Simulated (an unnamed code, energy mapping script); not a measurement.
# VN in the zinc-blende structure: energy mapping under PBE+U (3.84 eV, AMF)

How strongly do the moments of VN in the zinc-blende structure couple under PBE+U (3.84 eV, AMF)? The plan is to run several orders and fit a Heisenberg model.

Main program and level: unnamed code; PBE with U = 3.84 eV on V d, around mean field, ortho-atomic projectors, SCF threshold 1e-05 eV, double counting around the mean field, k-point spacing 0.12 1/Å; plane waves, U on orthogonalised atomic orbitals unless named otherwise, collinear spin, no spin–orbit coupling.

This is a report of a sequence of runs, with most program output left out.

### Step 1. Set-up

It takes space group F-43m (No. 216, cubic). Conventional cell: a = 4.593 Å, b = 4.593 Å, c = 4.593 Å, α = 90.00°, β = 90.00°, γ = 90.00°. Nearest to V lie 4 N at 1.99 Å. Nearest to N lie 4 V at 1.99 Å. zincblende prototype, lattice guessed from radii. Farther neighbours and most contacts between anions are not listed.

Coordinates:

```cif
data_structure
_symmetry_space_group_name_H-M 'P 1'
_symmetry_Int_Tables_number 1
_cell_length_a 3.2478
_cell_length_b 3.2478
_cell_length_c 3.2478
_cell_angle_alpha 60.000
_cell_angle_beta 60.000
_cell_angle_gamma 60.000
_cell_volume 24.22
loop_
_atom_site_label
_atom_site_type_symbol
_atom_site_fract_x
_atom_site_fract_y
_atom_site_fract_z
_atom_site_occupancy
V1 V 0.00000 0.00000 0.00000 1
N2 N 0.25000 0.25000 0.25000 1
```

This cell was built for the study (zincblende prototype, lattice guessed from radii), not taken from an experiment; the compound need not form in this structure.

The cell was relaxed beforehand in the unnamed code under PBE with U = 3.2 eV on V d, ortho-atomic projectors, from parallel moments.

A Hubbard U penalises fractional filling of the shell. It raises the cost of virtual hops to the neighbours, so couplings that rest on such hops usually weaken. Double counting around the mean field suits weakly correlated, itinerant shells better than the localised limit. Settings are also changed on purpose: SCF threshold 1e-05 eV, double counting around the mean field, k-point spacing 0.12 1/Å.

### Step 2. A run to fix the orbital filling

A corrected shell can settle in several orbital fillings. One parallel run, with an occupation width a fifth wider than the orders use, therefore is to supply the occupation matrices. All orders start from them.

Input file input.yaml:

```yaml
crystal:
  lattice:
    - [0.0, 2.296510482, 2.296510482]
    - [2.296510482, 0.0, 2.296510482]
    - [2.296510482, 2.296510482, 0.0]
  atoms:
    - { symbol: V, position: [0.0, 0.0, 0.0], spin: 2.0 }
    - { symbol: "N", position: [0.25, 0.25, 0.25] }
magnetization:
  spin_polarized: true
kpoints:
  mp_grid: { grid: [20, 20, 20] }
hamiltonian:
  xc: pbe
  hubbard:
    sites: [{ species: V, l: d, u_eff: 3.84 }]
    double_counting: amf
    projectors: ortho-atomic
scf:
  occupations: { method: fermi_dirac, width: 0.06 }
  convergence: { dr2_threshold: 1.0e-05 }
output:
  eigenvalues: true
```

Started as:

```bash
$ dft run input.yaml --threads 4 --pin off --max-ram 8192MiB --backend cpu --events-out ev --progress --plain --runs-dir out
```

It took 34 s on 4 threads of Arm Neoverse V2, shared host; peak memory 2.2 GiB.

The run finished with changed settings (dr2 = 1e-05, dc = "amf" and spacing = 0.12); it serves as a test.

### Step 3. Order 1: parallel, cell A of 4 atoms

Each cell gets its own parallel run on the same mesh, so that most of the mesh error cancels in the differences.

Input file input.yaml:

```yaml
crystal:
  lattice:
    - [0.0, -2.296510482, -2.296510482]
    - [-2.296510482, 0.0, -2.296510482]
    - [2.296510482, 2.296510482, -4.593020964]
  atoms:
    - { symbol: V, position: [0.5, 0.5, 0.5], spin: 2.0 }
    - { symbol: V, position: [0.0, 0.0, 0.0], spin: 2.0 }
    - { symbol: "N", position: [0.125, 0.125, 0.625] }
    - { symbol: "N", position: [0.625, 0.625, 0.125] }
magnetization:
  spin_polarized: true
kpoints:
  mp_grid: { grid: [19, 19, 19] }
hamiltonian:
  xc: pbe
  hubbard:
    sites:
      - { species: V, l: d, u_eff: 3.84 }
      - { site: 0, l: d, u_eff: 3.84, starting_ns: [{ spin: up, occupation_matrix: v1_major }, { spin: down, occupation_matrix: v1_minor }] }
      - { site: 1, l: d, u_eff: 3.84, starting_ns: [{ spin: up, occupation_matrix: v1_major }, { spin: down, occupation_matrix: v1_minor }] }
    double_counting: amf
    projectors: ortho-atomic
    occupation_matrices:
      v1_major:
        matrix:
          - [0.884, 0.0, 0.0, 0.0, 0.0]
          - [0.0, 0.267, 0.0, 0.0, 0.0]
          - [0.0, 0.0, 0.267, 0.0, 0.0]
          - [0.0, 0.0, 0.0, 0.884, 0.0]
          - [0.0, 0.0, 0.0, 0.0, 0.267]
      v1_minor:
        matrix:
          - [0.085, 0.0, 0.0, 0.0, 0.0]
          - [0.0, 0.289, 0.0, 0.0, 0.0]
          - [0.0, 0.0, 0.289, 0.0, 0.0]
          - [0.0, 0.0, 0.0, 0.085, 0.0]
          - [0.0, 0.0, 0.0, 0.0, 0.289]
scf:
  occupations: { method: fermi_dirac, width: 0.05 }
  convergence: { dr2_threshold: 1.0e-05 }
output:
  eigenvalues: true
```

Run time: 73 s. Hardware: 4 threads; peak memory 1.8 GiB.

The run ends ferromagnetic.

### Step 4. Run 2 (compensated +−; cell A, 4 atoms)

This order reverses 6 of the 12 neighbours at 3.25 Å and 6 of the 6 neighbours at 4.59 Å, counted for an average magnetic atom.

Changes to input.yaml since step 3:

```diff
@@ -7,3 +7,3 @@
     - { symbol: V, position: [0.5, 0.5, 0.5], spin: 2.0 }
-    - { symbol: V, position: [0.0, 0.0, 0.0], spin: 2.0 }
+    - { symbol: V, position: [0.0, 0.0, 0.0], spin: -2.0 }
     - { symbol: "N", position: [0.125, 0.125, 0.625] }
@@ -20,3 +20,3 @@
       - { site: 0, l: d, u_eff: 3.84, starting_ns: [{ spin: up, occupation_matrix: v1_major }, { spin: down, occupation_matrix: v1_minor }] }
-      - { site: 1, l: d, u_eff: 3.84, starting_ns: [{ spin: up, occupation_matrix: v1_major }, { spin: down, occupation_matrix: v1_minor }] }
+      - { site: 1, l: d, u_eff: 3.84, starting_ns: [{ spin: up, occupation_matrix: v1_minor }, { spin: down, occupation_matrix: v1_major }] }
     double_counting: amf
```

Run time: 55 s. Hardware: 4 threads; peak memory 1.5 GiB; 3.6 min of CPU time.

The run ends antiferromagnetic, 86.74 meV a magnetic atom below the parallel order of its cell (energies taken at zero occupation width, not the printed F).

### Step 5. Order 3: parallel, cell B of 4 atoms

A new cell needs its own zero of energy.

This run holds the same structure in another cell (c 5.625 → 4.593 Å, α 73.2 → 90.0°, β 73.2 → 90.0°, γ 60.0 → 90.0°).

Input file input.yaml:

```yaml
crystal:
  lattice:
    - [0.0, -2.296510482, -2.296510482]
    - [0.0, 2.296510482, -2.296510482]
    - [4.593020964, 0.0, 0.0]
  atoms:
    - { symbol: V, position: [0.5, 0.5, 0.5], spin: 2.0 }
    - { symbol: V, position: [0.0, 0.0, 0.0], spin: 2.0 }
    - { symbol: "N", position: [0.0, 0.5, 0.75] }
    - { symbol: "N", position: [0.5, 0.0, 0.25] }
magnetization:
  spin_polarized: true
kpoints:
  mp_grid: { grid: [17, 17, 12] }
hamiltonian:
  xc: pbe
  hubbard:
    sites:
      - { species: V, l: d, u_eff: 3.84 }
      - { site: 0, l: d, u_eff: 3.84, starting_ns: [{ spin: up, occupation_matrix: v1_major }, { spin: down, occupation_matrix: v1_minor }] }
      - { site: 1, l: d, u_eff: 3.84, starting_ns: [{ spin: up, occupation_matrix: v1_major }, { spin: down, occupation_matrix: v1_minor }] }
    double_counting: amf
    projectors: ortho-atomic
    occupation_matrices:
      v1_major:
        matrix:
          - [0.884, 0.0, 0.0, 0.0, 0.0]
          - [0.0, 0.267, 0.0, 0.0, 0.0]
          - [0.0, 0.0, 0.267, 0.0, 0.0]
          - [0.0, 0.0, 0.0, 0.884, 0.0]
          - [0.0, 0.0, 0.0, 0.0, 0.267]
      v1_minor:
        matrix:
          - [0.085, 0.0, 0.0, 0.0, 0.0]
          - [0.0, 0.289, 0.0, 0.0, 0.0]
          - [0.0, 0.0, 0.289, 0.0, 0.0]
          - [0.0, 0.0, 0.0, 0.085, 0.0]
          - [0.0, 0.0, 0.0, 0.0, 0.289]
scf:
  occupations: { method: fermi_dirac, width: 0.05 }
  convergence: { dr2_threshold: 1.0e-05 }
output:
  eigenvalues: true
```

It took 38 s on 4 threads; peak memory 0.99 GiB; 2.4 min of CPU time.

The run ends ferromagnetic. For each magnetic atom its energy differs from the parallel run of the first cell by 0.04 meV, an error that one common reference would have brought in.

### Step 6. Order 4: compensated +−, cell B of 4 atoms

This order reverses 8 of the 12 neighbours at 3.25 Å and 0 of the 6 neighbours at 4.59 Å, counted for an average magnetic atom.

Changes to input.yaml since step 5:

```diff
@@ -7,3 +7,3 @@
     - { symbol: V, position: [0.5, 0.5, 0.5], spin: 2.0 }
-    - { symbol: V, position: [0.0, 0.0, 0.0], spin: 2.0 }
+    - { symbol: V, position: [0.0, 0.0, 0.0], spin: -2.0 }
     - { symbol: "N", position: [0.0, 0.5, 0.75] }
@@ -20,3 +20,3 @@
       - { site: 0, l: d, u_eff: 3.84, starting_ns: [{ spin: up, occupation_matrix: v1_major }, { spin: down, occupation_matrix: v1_minor }] }
-      - { site: 1, l: d, u_eff: 3.84, starting_ns: [{ spin: up, occupation_matrix: v1_major }, { spin: down, occupation_matrix: v1_minor }] }
+      - { site: 1, l: d, u_eff: 3.84, starting_ns: [{ spin: up, occupation_matrix: v1_minor }, { spin: down, occupation_matrix: v1_major }] }
     double_counting: amf
```

Run time: 13 s. Hardware: 4 threads; peak memory 0.9 GiB; 53 s of CPU time.

The run ends antiferromagnetic, 63.01 meV a magnetic atom below the parallel order of its cell (energies taken at zero occupation width, not the printed F).

### Step 7. Order 5: parallel, cell C of 6 atoms

Input file input.yaml:

```yaml
crystal:
  lattice:
    - [0.0, 2.296510482, 2.296510482]
    - [0.0, 2.296510482, -2.296510482]
    - [-6.889531446, -2.296510482, 0.0]
  atoms:
    - { symbol: V, position: [0.0, 0.0, 0.0], spin: 2.0 }
    - { symbol: V, position: [0.333333333, 0.333333333, 0.666666667], spin: 2.0 }
    - { symbol: V, position: [0.666666667, 0.666666667, 0.333333333], spin: 2.0 }
    - { symbol: "N", position: [0.416666667, 0.916666667, 0.833333333] }
    - { symbol: "N", position: [0.75, 0.25, 0.5] }
    - { symbol: "N", position: [0.083333333, 0.583333333, 0.166666667] }
magnetization:
  spin_polarized: true
kpoints:
  mp_grid: { grid: [17, 17, 17] }
hamiltonian:
  xc: pbe
  hubbard:
    sites:
      - { species: V, l: d, u_eff: 3.84 }
      - { site: 0, l: d, u_eff: 3.84, starting_ns: [{ spin: up, occupation_matrix: v1_major }, { spin: down, occupation_matrix: v1_minor }] }
      - { site: 1, l: d, u_eff: 3.84, starting_ns: [{ spin: up, occupation_matrix: v1_major }, { spin: down, occupation_matrix: v1_minor }] }
      - { site: 2, l: d, u_eff: 3.84, starting_ns: [{ spin: up, occupation_matrix: v1_major }, { spin: down, occupation_matrix: v1_minor }] }
    double_counting: amf
    projectors: ortho-atomic
    occupation_matrices:
      v1_major:
        matrix:
          - [0.884, 0.0, 0.0, 0.0, 0.0]
          - [0.0, 0.267, 0.0, 0.0, 0.0]
          - [0.0, 0.0, 0.267, 0.0, 0.0]
          - [0.0, 0.0, 0.0, 0.884, 0.0]
          - [0.0, 0.0, 0.0, 0.0, 0.267]
      v1_minor:
        matrix:
          - [0.085, 0.0, 0.0, 0.0, 0.0]
          - [0.0, 0.289, 0.0, 0.0, 0.0]
          - [0.0, 0.0, 0.289, 0.0, 0.0]
          - [0.0, 0.0, 0.0, 0.085, 0.0]
          - [0.0, 0.0, 0.0, 0.0, 0.289]
scf:
  occupations: { method: fermi_dirac, width: 0.05 }
  convergence: { dr2_threshold: 1.0e-05 }
output:
  eigenvalues: true
```

Elapsed: 1.8 min, on 4 threads; peak memory 1.9 GiB; 7 min of CPU time.

The run ends ferromagnetic. For each magnetic atom its energy differs from the parallel run of the first cell by 0.14 meV, an error that one common reference would have brought in.

### Step 8. Order 6: uncompensated ++−, cell C of 6 atoms

This order reverses 5.33 of the 12 neighbours at 3.25 Å and 1.33 of the 6 neighbours at 4.59 Å, counted for an average magnetic atom.

Changes to input.yaml since step 7:

```diff
@@ -8,3 +8,3 @@
     - { symbol: V, position: [0.333333333, 0.333333333, 0.666666667], spin: 2.0 }
-    - { symbol: V, position: [0.666666667, 0.666666667, 0.333333333], spin: 2.0 }
+    - { symbol: V, position: [0.666666667, 0.666666667, 0.333333333], spin: -2.0 }
     - { symbol: "N", position: [0.416666667, 0.916666667, 0.833333333] }
@@ -23,3 +23,3 @@
       - { site: 1, l: d, u_eff: 3.84, starting_ns: [{ spin: up, occupation_matrix: v1_major }, { spin: down, occupation_matrix: v1_minor }] }
-      - { site: 2, l: d, u_eff: 3.84, starting_ns: [{ spin: up, occupation_matrix: v1_major }, { spin: down, occupation_matrix: v1_minor }] }
+      - { site: 2, l: d, u_eff: 3.84, starting_ns: [{ spin: up, occupation_matrix: v1_minor }, { spin: down, occupation_matrix: v1_major }] }
     double_counting: amf
```

It took 88 s on 4 threads; peak memory 1.9 GiB; 5.8 min of CPU time.

The run ends ferrimagnetic, 61.41 meV a magnetic atom below the parallel order of its cell (energies taken at zero occupation width, not the printed F).

### Step 9. Parallel start in cell D (6 atoms)

The parallel order again, as the reference for this cell.

This run holds the same structure in another cell (b 3.248 → 4.593 Å, c 7.262 → 5.625 Å, α 102.9 → 114.1°, β 102.9 → 106.8°).

Input file input.yaml:

```yaml
crystal:
  lattice:
    - [0.0, -2.296510482, -2.296510482]
    - [-4.593020964, 0.0, 0.0]
    - [2.296510482, 4.593020964, -2.296510482]
  atoms:
    - { symbol: V, position: [0.666666667, 0.666666667, 0.333333333], spin: 2.0 }
    - { symbol: V, position: [0.333333333, 0.333333333, 0.666666667], spin: 2.0 }
    - { symbol: V, position: [0.0, 0.0, 0.0], spin: 2.0 }
    - { symbol: "N", position: [0.166666667, 0.416666667, 0.333333333] }
    - { symbol: "N", position: [0.833333333, 0.083333333, 0.666666667] }
    - { symbol: "N", position: [0.5, 0.75, 0.0] }
magnetization:
  spin_polarized: true
kpoints:
  mp_grid: { grid: [17, 17, 17] }
hamiltonian:
  xc: pbe
  hubbard:
    sites:
      - { species: V, l: d, u_eff: 3.84 }
      - { site: 0, l: d, u_eff: 3.84, starting_ns: [{ spin: up, occupation_matrix: v1_major }, { spin: down, occupation_matrix: v1_minor }] }
      - { site: 1, l: d, u_eff: 3.84, starting_ns: [{ spin: up, occupation_matrix: v1_major }, { spin: down, occupation_matrix: v1_minor }] }
      - { site: 2, l: d, u_eff: 3.84, starting_ns: [{ spin: up, occupation_matrix: v1_major }, { spin: down, occupation_matrix: v1_minor }] }
    double_counting: amf
    projectors: ortho-atomic
    occupation_matrices:
      v1_major:
        matrix:
          - [0.884, 0.0, 0.0, 0.0, 0.0]
          - [0.0, 0.267, 0.0, 0.0, 0.0]
          - [0.0, 0.0, 0.267, 0.0, 0.0]
          - [0.0, 0.0, 0.0, 0.884, 0.0]
          - [0.0, 0.0, 0.0, 0.0, 0.267]
      v1_minor:
        matrix:
          - [0.085, 0.0, 0.0, 0.0, 0.0]
          - [0.0, 0.289, 0.0, 0.0, 0.0]
          - [0.0, 0.0, 0.289, 0.0, 0.0]
          - [0.0, 0.0, 0.0, 0.085, 0.0]
          - [0.0, 0.0, 0.0, 0.0, 0.289]
scf:
  occupations: { method: fermi_dirac, width: 0.05 }
  convergence: { dr2_threshold: 1.0e-05 }
output:
  eigenvalues: true
```

The job ended after 3.3 min (4 threads; peak memory 3.2 GiB; 13 min of CPU time).

The run ends ferromagnetic. For each magnetic atom its energy differs from the parallel run of the first cell by 0.13 meV, an error that one common reference would have brought in.

[end of part 1 of 2]

[Logs and program files are shortened in this print: banners, set-up blocks, solver, clock and traceback lines can be left out without a mark of their own.]

[Logs are printed without paths, hosts, clocks, repeated set-up lines and the standing remarks that a program may print on its own settings, such as how far it seeks lower states.]

[Hosts, paths, dates, database ids (printed as entryN), source tags and the programs' standing remarks are cut or masked in the printed files.]

[Where a cell is said to come from a database of computed structures, the database is the Materials Project.]
